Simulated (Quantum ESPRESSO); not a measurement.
## How the smearing moves the magnetism of Nickel

How much do the magnetic results of Nickel hang on the smearing?

Method: PBEsol; plane waves with GBRV 1.5 PBEsol potentials, no spin-orbit coupling (settings of the first rung), in Quantum ESPRESSO 7.5.

## Step 1: The starting structure

Symmetry: Fm-3m, No. 225, cubic system. The conventional cell has a = 3.524 Å, b = 3.524 Å, c = 3.524 Å, α = 90.00°, β = 90.00°, γ = 90.00°. Ni has 12 Ni at 2.49 Å nearest.

As a file:

```cif
data_structure
_symmetry_space_group_name_H-M 'Fm-3m'
_symmetry_Int_Tables_number 225
_cell_length_a 3.5239
_cell_length_b 3.5239
_cell_length_c 3.5239
_cell_angle_alpha 90.000
_cell_angle_beta 90.000
_cell_angle_gamma 90.000
_cell_volume 43.76
loop_
_atom_site_label
_atom_site_type_symbol
_atom_site_symmetry_multiplicity
_atom_site_Wyckoff_symbol
_atom_site_fract_x
_atom_site_fract_y
_atom_site_fract_z
_atom_site_occupancy
Ni1 Ni 4 a 0.00000 0.00000 0.00000 1
```

The cell comes from the Crystallography Open Database.

## Step 2: Rung 1, start ferro +

Input file pw.in:

```
&CONTROL
  calculation = 'scf'
  prefix = 'pwscf'
  outdir = './tmp'
  pseudo_dir = './pseudo'
  disk_io = 'nowf'
  tprnfor = .true.
  tstress = .true.
/
&SYSTEM
  ibrav = 0
  nat = 1
  ntyp = 1
  ecutwfc = 40
  ecutrho = 280
  nbnd = 15
  occupations = 'smearing'
  smearing = 'fd'
  degauss = 0.02204959
  nspin = 2
  starting_magnetization(1) = 0.0556
/
&ELECTRONS
  conv_thr = 2d-09
  electron_maxstep = 150
  mixing_beta = 0.3
/
ATOMIC_SPECIES
Ni     58.6934 ni_pbesol_v1.4.uspp.F.UPF
CELL_PARAMETERS bohr
   0.0000000000    3.3295745994    3.3295745994
   3.3295745994    0.0000000000    3.3295745994
   3.3295745994    3.3295745994    0.0000000000
ATOMIC_POSITIONS crystal
Ni      0.0000000000    0.0000000000    0.0000000000
K_POINTS automatic
14 14 14 0 0 0
```

Launch:

```console
$ OMP_NUM_THREADS=1 mpirun -n 2 pw.x -nk 2 -in pw.in > pw.out
```

The log of the run:

```text
Program PWSCF v.7.5 starts

     Message from routine setup:
     using ibrav=0 with symmetry is DISCOURAGED, use correct ibrav instead

     K-points division:     npool     =       2
     Subspace diagonalization in iterative solution of the eigenvalue problem:

     bravais-lattice index     =            0
     lattice parameter (alat)  =       4.7087  a.u.
     unit-cell volume          =      73.8238 (a.u.)^3
     number of atoms/cell      =            1
     number of atomic types    =            1
     number of electrons       =        18.00
     number of Kohn-Sham states=           15
     kinetic-energy cutoff     =      40.0000  Ry
     charge density cutoff     =     280.0000  Ry
     scf convergence threshold =      2.0E-09
     mixing beta               =       0.3000
     number of iterations used =            8  plain     mixing
     Exchange-correlation= SLA  PW   PSX  PSC
                           (   1   4  10   8   0   0   0)

     celldm(1)=   4.708730  celldm(2)=   0.000000  celldm(3)=   0.000000
     celldm(4)=   0.000000  celldm(5)=   0.000000  celldm(6)=   0.000000

     crystal axes: (cart. coord. in units of alat)
               a(1) = (   0.000000   0.707107   0.707107 )
               a(2) = (   0.707107   0.000000   0.707107 )
               a(3) = (   0.707107   0.707107   0.000000 )

     reciprocal axes: (cart. coord. in units 2 pi/alat)
               b(1) = ( -0.707107  0.707107  0.707107 )
               b(2) = (  0.707107 -0.707107  0.707107 )
               b(3) = (  0.707107  0.707107 -0.707107 )

     PseudoPot. # 1 for Ni read from file:
     ni_pbesol_v1.4.uspp.F.UPF
     Pseudo is Ultrasoft + core correction, Zval = 18.0

     atomic species   valence    mass     pseudopotential
     Ni               18.00    58.69340     Ni( 1.00)

     Starting magnetic structure
     atomic species   magnetization
     Ni              0.056

     48 Sym. Ops., with inversion, found

   Cartesian axes

     site n.     atom                  positions (alat units)
         1        Ni     tau(   1) = (   0.0000000   0.0000000   0.0000000  )

     number of k points=   104  Fermi-Dirac smearing, width (Ry)=  0.0220

     Number of k-points >= 100: set verbosity='high' to print them.

     Dense  grid:     5817 G-vectors     FFT dimensions: (  25,  25,  25)

     Smooth grid:     2565 G-vectors     FFT dimensions: (  20,  20,  20)

     Check: negative core charge=   -0.000020
     Generating pointlists ...
     new r_m :   0.4125 (alat units)  1.9424 (a.u.) for type    1

     Initial potential from superposition of free atoms

     starting charge      16.0000, renormalised to      18.0000
     Starting wfcs are   13 randomized atomic wfcs +    2 random wfcs

     Self-consistent Calculation

     iteration #  1     ecut=    40.00 Ry     beta= 0.30
     Davidson diagonalization with overlap
     ethr =  1.00E-02,  avg # of iterations =  4.6

     total energy              =    -336.66482171 Ry
     estimated scf accuracy    <      31.92497042 Ry

     total magnetization       =     0.21 Bohr mag/cell
     absolute magnetization    =     0.23 Bohr mag/cell

     iteration #  2     ecut=    40.00 Ry     beta= 0.30
     Davidson diagonalization with overlap
     ethr =  1.00E-02,  avg # of iterations =  3.0

     total energy              =    -342.85283308 Ry
     estimated scf accuracy    <       1.19768334 Ry

     total magnetization       =     0.40 Bohr mag/cell
     absolute magnetization    =     0.45 Bohr mag/cell

     [... further iterations left out ...]

     iteration # 15     ecut=    40.00 Ry     beta= 0.30
     Davidson diagonalization with overlap
     ethr =  3.49E-10,  avg # of iterations =  2.1

     total energy              =    -343.10179456 Ry
     estimated scf accuracy    <       0.00000003 Ry

     total magnetization       =     0.03 Bohr mag/cell
     absolute magnetization    =     0.03 Bohr mag/cell

     iteration # 16     ecut=    40.00 Ry     beta= 0.30
     Davidson diagonalization with overlap
     ethr =  1.82E-10,  avg # of iterations =  3.1

     Magnetic moment per site  (integrated on atomic sphere of radius R)
     atom   1 (R=0.412)  charge= 16.6999  magn=  0.0071

     End of self-consistent calculation

     Number of k-points >= 100: set verbosity='high' to print the bands.

     the Fermi energy is    17.5617 ev

!    total energy              =    -343.10180906 Ry
     estimated scf accuracy    <          1.9E-09 Ry
     smearing contrib. (-TS)   =      -0.03501125 Ry
     internal energy E=F+TS    =    -343.06679780 Ry

     The total energy is F=E-TS. E is the sum of the following terms:
     one-electron contribution =    -192.34151126 Ry
     hartree contribution      =     107.51728540 Ry
     xc contribution           =     -35.16673033 Ry
     ewald contribution        =    -223.07584162 Ry

     total magnetization       =     0.01 Bohr mag/cell
     absolute magnetization    =     0.01 Bohr mag/cell

     convergence has been achieved in  16 iterations

     Forces acting on atoms (cartesian axes, Ry/au):

     atom    1 type  1   force =     0.00000000    0.00000000    0.00000000

     Total force =     0.000000     Total SCF correction =     0.000000

     Computing stress (Cartesian axis) and pressure

          total   stress  (Ry/bohr**3)                   (kbar)     P=     -156.24
  -0.00106212  -0.00000000  -0.00000000         -156.24       -0.00       -0.00
  -0.00000000  -0.00106212  -0.00000000           -0.00     -156.24       -0.00
  -0.00000000  -0.00000000  -0.00106212           -0.00       -0.00     -156.24

=------------------------------------------------------------------------------=
   JOB DONE.
=------------------------------------------------------------------------------=
```

It took 8.3 s on 2 MPI ranks of Intel Xeon Platinum 8488C (Sapphire Rapids), shared host; peak memory 0.15 GiB; 16 s of CPU time.

Spin moment in the atom's sphere by atom:

| atom | spin moment in the atom's sphere (μB) |
| --- | --- |
| Ni1 | 0.0071 |

Numbers from this step:

```yaml
magnetization: 0.007 μB
final_state: non-magnetic
```

## Step 3: Rung 1, start antiferro q=(0,1/2,1/2) +-

The wavevector q is in fractions of the reciprocal vectors of the crystal's primitive cell, as the cells of these inputs are built from it; moments change sign between cells as cos(2π q·R).

Input file pw.in:

```
&CONTROL
  calculation = 'scf'
  prefix = 'pwscf'
  outdir = './tmp'
  pseudo_dir = './pseudo'
  disk_io = 'nowf'
  tprnfor = .true.
  tstress = .true.
/
&SYSTEM
  ibrav = 0
  nat = 2
  ntyp = 2
  ecutwfc = 40
  ecutrho = 280
  nbnd = 25
  occupations = 'smearing'
  smearing = 'fd'
  degauss = 0.02204959
  nspin = 2
  starting_magnetization(1) = 0.0556
  starting_magnetization(2) = -0.0556
/
&ELECTRONS
  conv_thr = 4d-09
  electron_maxstep = 150
  mixing_beta = 0.3
/
ATOMIC_SPECIES
Ni1    58.6934 ni_pbesol_v1.4.uspp.F.UPF
Ni2    58.6934 ni_pbesol_v1.4.uspp.F.UPF
CELL_PARAMETERS bohr
   0.0000000000    3.3295745994    3.3295745994
   6.6591491988    0.0000000000    6.6591491988
   6.6591491988    3.3295745994    3.3295745994
ATOMIC_POSITIONS crystal
Ni1     0.0000000000    0.0000000000    0.0000000000
Ni2     0.0000000000    0.5000000000    0.0000000000
K_POINTS automatic
14 7 14 0 0 0
```

The log of the run:

```text
     [... lines left out ...]
Program PWSCF v.7.5 starts
     [... lines left out ...]
     number of atoms/cell      =            2
     [... lines left out ...]
     number of electrons       =        36.00
     number of Kohn-Sham states=           25
     kinetic-energy cutoff     =      40.0000  Ry
     charge density cutoff     =     280.0000  Ry
     scf convergence threshold =      4.0E-09
     [... lines left out ...]
     16 Sym. Ops., with inversion, found
     [... lines left out ...]
     number of k points=   144  Fermi-Dirac smearing, width (Ry)=  0.0220
     [... lines left out ...]
     iteration # 14     ecut=    40.00 Ry     beta= 0.30
     [... lines left out ...]
     Magnetic moment per site  (integrated on atomic sphere of radius R)
     atom   1 (R=0.412)  charge= 16.7007  magn=  0.0004
     atom   2 (R=0.412)  charge= 16.7007  magn=  0.0005
     [... lines left out ...]
     the Fermi energy is    17.5615 ev
!    total energy              =    -686.20361813 Ry
     estimated scf accuracy    <          2.7E-09 Ry
     smearing contrib. (-TS)   =      -0.07002336 Ry
     [... lines left out ...]
     total magnetization       =     0.00 Bohr mag/cell
     absolute magnetization    =     0.00 Bohr mag/cell
     convergence has been achieved in  14 iterations
     [... lines left out ...]
     Total force =     0.000000     Total SCF correction =     0.000000
     [... lines left out ...]
          total   stress  (Ry/bohr**3)                   (kbar)     P=     -153.53
     [... lines left out ...]
```

Wall time 47 s (2 MPI ranks); peak memory 0.24 GiB.

Spin moment in the atom's sphere by atom:

| atom | spin moment in the atom's sphere (μB) |
| --- | --- |
| Ni1 | 0.0004 |
| Ni2 | 0.0005 |

Read from the output:

```
magnetization : 0 μB
final state   : non-magnetic
```

## Step 4: Rung 2, start ferro +

Input file pw.in:

```
&CONTROL
  calculation = 'scf'
  prefix = 'pwscf'
  outdir = './tmp'
  pseudo_dir = './pseudo'
  disk_io = 'nowf'
  tprnfor = .true.
  tstress = .true.
/
&SYSTEM
  ibrav = 0
  nat = 1
  ntyp = 1
  ecutwfc = 40
  ecutrho = 280
  nbnd = 15
  occupations = 'smearing'
  smearing = 'fd'
  degauss = 0.00734986
  nspin = 2
  starting_magnetization(1) = 0.0556
/
&ELECTRONS
  conv_thr = 2d-09
  electron_maxstep = 150
  mixing_beta = 0.3
/
ATOMIC_SPECIES
Ni     58.6934 ni_pbesol_v1.4.uspp.F.UPF
CELL_PARAMETERS bohr
   0.0000000000    3.3295745994    3.3295745994
   3.3295745994    0.0000000000    3.3295745994
   3.3295745994    3.3295745994    0.0000000000
ATOMIC_POSITIONS crystal
Ni      0.0000000000    0.0000000000    0.0000000000
K_POINTS automatic
14 14 14 0 0 0
```

The log of the run:

```text
     [... lines left out ...]
Program PWSCF v.7.5 starts
     [... lines left out ...]
     number of atoms/cell      =            1
     [... lines left out ...]
     number of electrons       =        18.00
     number of Kohn-Sham states=           15
     kinetic-energy cutoff     =      40.0000  Ry
     charge density cutoff     =     280.0000  Ry
     scf convergence threshold =      2.0E-09
     [... lines left out ...]
     48 Sym. Ops., with inversion, found
     [... lines left out ...]
     number of k points=   104  Fermi-Dirac smearing, width (Ry)=  0.0073
     [... lines left out ...]
     iteration # 11     ecut=    40.00 Ry     beta= 0.30
     [... lines left out ...]
     Magnetic moment per site  (integrated on atomic sphere of radius R)
     atom   1 (R=0.412)  charge= 16.6989  magn=  0.6831
     [... lines left out ...]
     the Fermi energy is    17.5755 ev
!    total energy              =    -343.08613056 Ry
     estimated scf accuracy    <          1.8E-09 Ry
     smearing contrib. (-TS)   =      -0.00417387 Ry
     [... lines left out ...]
     total magnetization       =     0.64 Bohr mag/cell
     absolute magnetization    =     0.74 Bohr mag/cell
     convergence has been achieved in  11 iterations
     [... lines left out ...]
     Total force =     0.000000     Total SCF correction =     0.000000
     [... lines left out ...]
          total   stress  (Ry/bohr**3)                   (kbar)     P=     -173.48
     [... lines left out ...]
```

Wall time 5.8 s (2 MPI ranks); peak memory 0.14 GiB; 11 s of CPU time.

This step gave:

```
magnetization  : 0.643 μB
final state    : ferromagnetic
largest moment : 0.6831 μB
```

## Step 5: Rung 2, start antiferro q=(0,1/2,1/2) +-

Input file pw.in:

```
&CONTROL
  calculation = 'scf'
  prefix = 'pwscf'
  outdir = './tmp'
  pseudo_dir = './pseudo'
  disk_io = 'nowf'
  tprnfor = .true.
  tstress = .true.
/
&SYSTEM
  ibrav = 0
  nat = 2
  ntyp = 2
  ecutwfc = 40
  ecutrho = 280
  nbnd = 25
  occupations = 'smearing'
  smearing = 'fd'
  degauss = 0.00734986
  nspin = 2
  starting_magnetization(1) = 0.0556
  starting_magnetization(2) = -0.0556
/
&ELECTRONS
  conv_thr = 4d-09
  electron_maxstep = 150
  mixing_beta = 0.3
/
ATOMIC_SPECIES
Ni1    58.6934 ni_pbesol_v1.4.uspp.F.UPF
Ni2    58.6934 ni_pbesol_v1.4.uspp.F.UPF
CELL_PARAMETERS bohr
   0.0000000000    3.3295745994    3.3295745994
   6.6591491988    0.0000000000    6.6591491988
   6.6591491988    3.3295745994    3.3295745994
ATOMIC_POSITIONS crystal
Ni1     0.0000000000    0.0000000000    0.0000000000
Ni2     0.0000000000    0.5000000000    0.0000000000
K_POINTS automatic
14 7 14 0 0 0
```

The log of the run:

```text
     [... lines left out ...]
Program PWSCF v.7.5 starts
     [... lines left out ...]
     number of atoms/cell      =            2
     [... lines left out ...]
     number of electrons       =        36.00
     number of Kohn-Sham states=           25
     kinetic-energy cutoff     =      40.0000  Ry
     charge density cutoff     =     280.0000  Ry
     scf convergence threshold =      4.0E-09
     [... lines left out ...]
     16 Sym. Ops., with inversion, found
     [... lines left out ...]
     number of k points=   144  Fermi-Dirac smearing, width (Ry)=  0.0073
     [... lines left out ...]
     iteration # 18     ecut=    40.00 Ry     beta= 0.30
     [... lines left out ...]
     Magnetic moment per site  (integrated on atomic sphere of radius R)
     atom   1 (R=0.412)  charge= 16.7029  magn=  0.0001
     atom   2 (R=0.412)  charge= 16.7029  magn= -0.0001
     [... lines left out ...]
     the Fermi energy is    17.3892 ev
!    total energy              =    -686.16665756 Ry
     estimated scf accuracy    <          2.0E-09 Ry
     smearing contrib. (-TS)   =      -0.01308090 Ry
     [... lines left out ...]
     total magnetization       =    -0.00 Bohr mag/cell
     absolute magnetization    =     0.00 Bohr mag/cell
     convergence has been achieved in  18 iterations
     [... lines left out ...]
     Total force =     0.000000     Total SCF correction =     0.000000
     [... lines left out ...]
          total   stress  (Ry/bohr**3)                   (kbar)     P=     -183.60
     [... lines left out ...]
```

Wall time 60 s (2 MPI ranks); peak memory 0.24 GiB.

Numbers from this step:

| Item | Value |
| --- | --- |
| magnetization | 0 μB |
| final state | non-magnetic |
| largest moment | 0 μB |

## Step 6: Rung 3, start ferro +

Input file pw.in:

```
&CONTROL
  calculation = 'scf'
  prefix = 'pwscf'
  outdir = './tmp'
  pseudo_dir = './pseudo'
  disk_io = 'nowf'
  tprnfor = .true.
  tstress = .true.
/
&SYSTEM
  ibrav = 0
  nat = 1
  ntyp = 1
  ecutwfc = 40
  ecutrho = 280
  nbnd = 15
  occupations = 'smearing'
  smearing = 'fd'
  degauss = 0.00183747
  nspin = 2
  starting_magnetization(1) = 0.0556
/
&ELECTRONS
  conv_thr = 2d-09
  electron_maxstep = 150
  mixing_beta = 0.3
/
ATOMIC_SPECIES
Ni     58.6934 ni_pbesol_v1.4.uspp.F.UPF
CELL_PARAMETERS bohr
   0.0000000000    3.3295745994    3.3295745994
   3.3295745994    0.0000000000    3.3295745994
   3.3295745994    3.3295745994    0.0000000000
ATOMIC_POSITIONS crystal
Ni      0.0000000000    0.0000000000    0.0000000000
K_POINTS automatic
14 14 14 0 0 0
```

The log of the run:

```text
     [... lines left out ...]
Program PWSCF v.7.5 starts
     [... lines left out ...]
     number of atoms/cell      =            1
     [... lines left out ...]
     number of electrons       =        18.00
     number of Kohn-Sham states=           15
     kinetic-energy cutoff     =      40.0000  Ry
     charge density cutoff     =     280.0000  Ry
     scf convergence threshold =      2.0E-09
     [... lines left out ...]
     48 Sym. Ops., with inversion, found
     [... lines left out ...]
     number of k points=   104  Fermi-Dirac smearing, width (Ry)=  0.0018
     [... lines left out ...]
     iteration # 12     ecut=    40.00 Ry     beta= 0.30
     [... lines left out ...]
     Magnetic moment per site  (integrated on atomic sphere of radius R)
     atom   1 (R=0.412)  charge= 16.6978  magn=  0.7363
     [... lines left out ...]
     the Fermi energy is    17.6044 ev
!    total energy              =    -343.08405979 Ry
     estimated scf accuracy    <          4.5E-10 Ry
     smearing contrib. (-TS)   =      -0.00027951 Ry
     [... lines left out ...]
     total magnetization       =     0.69 Bohr mag/cell
     absolute magnetization    =     0.79 Bohr mag/cell
     convergence has been achieved in  12 iterations
     [... lines left out ...]
     Total force =     0.000000     Total SCF correction =     0.000000
     [... lines left out ...]
          total   stress  (Ry/bohr**3)                   (kbar)     P=     -174.37
     [... lines left out ...]
```

The job ended after 6.2 s (2 MPI ranks; peak memory 0.15 GiB).

This step gave:

```
magnetization  : 0.694 μB
final state    : ferromagnetic
largest moment : 0.7363 μB
```

## Step 7: Rung 3, start antiferro q=(0,1/2,1/2) +-

Input file pw.in:

```
&CONTROL
  calculation = 'scf'
  prefix = 'pwscf'
  outdir = './tmp'
  pseudo_dir = './pseudo'
  disk_io = 'nowf'
  tprnfor = .true.
  tstress = .true.
/
&SYSTEM
  ibrav = 0
  nat = 2
  ntyp = 2
  ecutwfc = 40
  ecutrho = 280
  nbnd = 25
  occupations = 'smearing'
  smearing = 'fd'
  degauss = 0.00183747
  nspin = 2
  starting_magnetization(1) = 0.0556
  starting_magnetization(2) = -0.0556
/
&ELECTRONS
  conv_thr = 4d-09
  electron_maxstep = 150
  mixing_beta = 0.3
/
ATOMIC_SPECIES
Ni1    58.6934 ni_pbesol_v1.4.uspp.F.UPF
Ni2    58.6934 ni_pbesol_v1.4.uspp.F.UPF
CELL_PARAMETERS bohr
   0.0000000000    3.3295745994    3.3295745994
   6.6591491988    0.0000000000    6.6591491988
   6.6591491988    3.3295745994    3.3295745994
ATOMIC_POSITIONS crystal
Ni1     0.0000000000    0.0000000000    0.0000000000
Ni2     0.0000000000    0.5000000000    0.0000000000
K_POINTS automatic
14 7 14 0 0 0
```

The log of the run:

```text
     [... lines left out ...]
Program PWSCF v.7.5 starts
     [... lines left out ...]
     number of atoms/cell      =            2
     [... lines left out ...]
     number of electrons       =        36.00
     number of Kohn-Sham states=           25
     kinetic-energy cutoff     =      40.0000  Ry
     charge density cutoff     =     280.0000  Ry
     scf convergence threshold =      4.0E-09
     [... lines left out ...]
     16 Sym. Ops., with inversion, found
     [... lines left out ...]
     number of k points=   144  Fermi-Dirac smearing, width (Ry)=  0.0018
     [... lines left out ...]
     iteration # 21     ecut=    40.00 Ry     beta= 0.30
     [... lines left out ...]
     Magnetic moment per site  (integrated on atomic sphere of radius R)
     atom   1 (R=0.412)  charge= 16.7026  magn=  0.1583
     atom   2 (R=0.412)  charge= 16.7026  magn= -0.1584
     [... lines left out ...]
     the Fermi energy is    17.3473 ev
!    total energy              =    -686.15918493 Ry
     estimated scf accuracy    <          3.2E-10 Ry
     smearing contrib. (-TS)   =      -0.00128033 Ry
     [... lines left out ...]
     total magnetization       =    -0.00 Bohr mag/cell
     absolute magnetization    =     0.32 Bohr mag/cell
     convergence has been achieved in  21 iterations
     [... lines left out ...]
     Total force =     0.000000     Total SCF correction =     0.000000
     [... lines left out ...]
          total   stress  (Ry/bohr**3)                   (kbar)     P=     -188.60
     [... lines left out ...]
```

It took 70 s on 2 MPI ranks; peak memory 0.24 GiB; 2.3 min of CPU time.

Numbers from this step:

- magnetization: 0 μB
- final state: antiferromagnetic
- largest moment: 0.1584 μB

(Continued in part 2 of 2.)

[Logs and program files are shortened in this print: banners, set-up blocks, solver, clock and traceback lines can be left out without a mark of their own.]

[Logs are printed without paths, hosts, clocks, repeated set-up lines and the standing remarks that a program may print on its own settings, such as how far it seeks lower states.]

[Hosts, paths, dates, database ids (printed as entryN), source tags and the programs' standing remarks are cut or masked in the printed files.]

[Where a cell is said to come from a database of computed structures, the database is the Materials Project.]
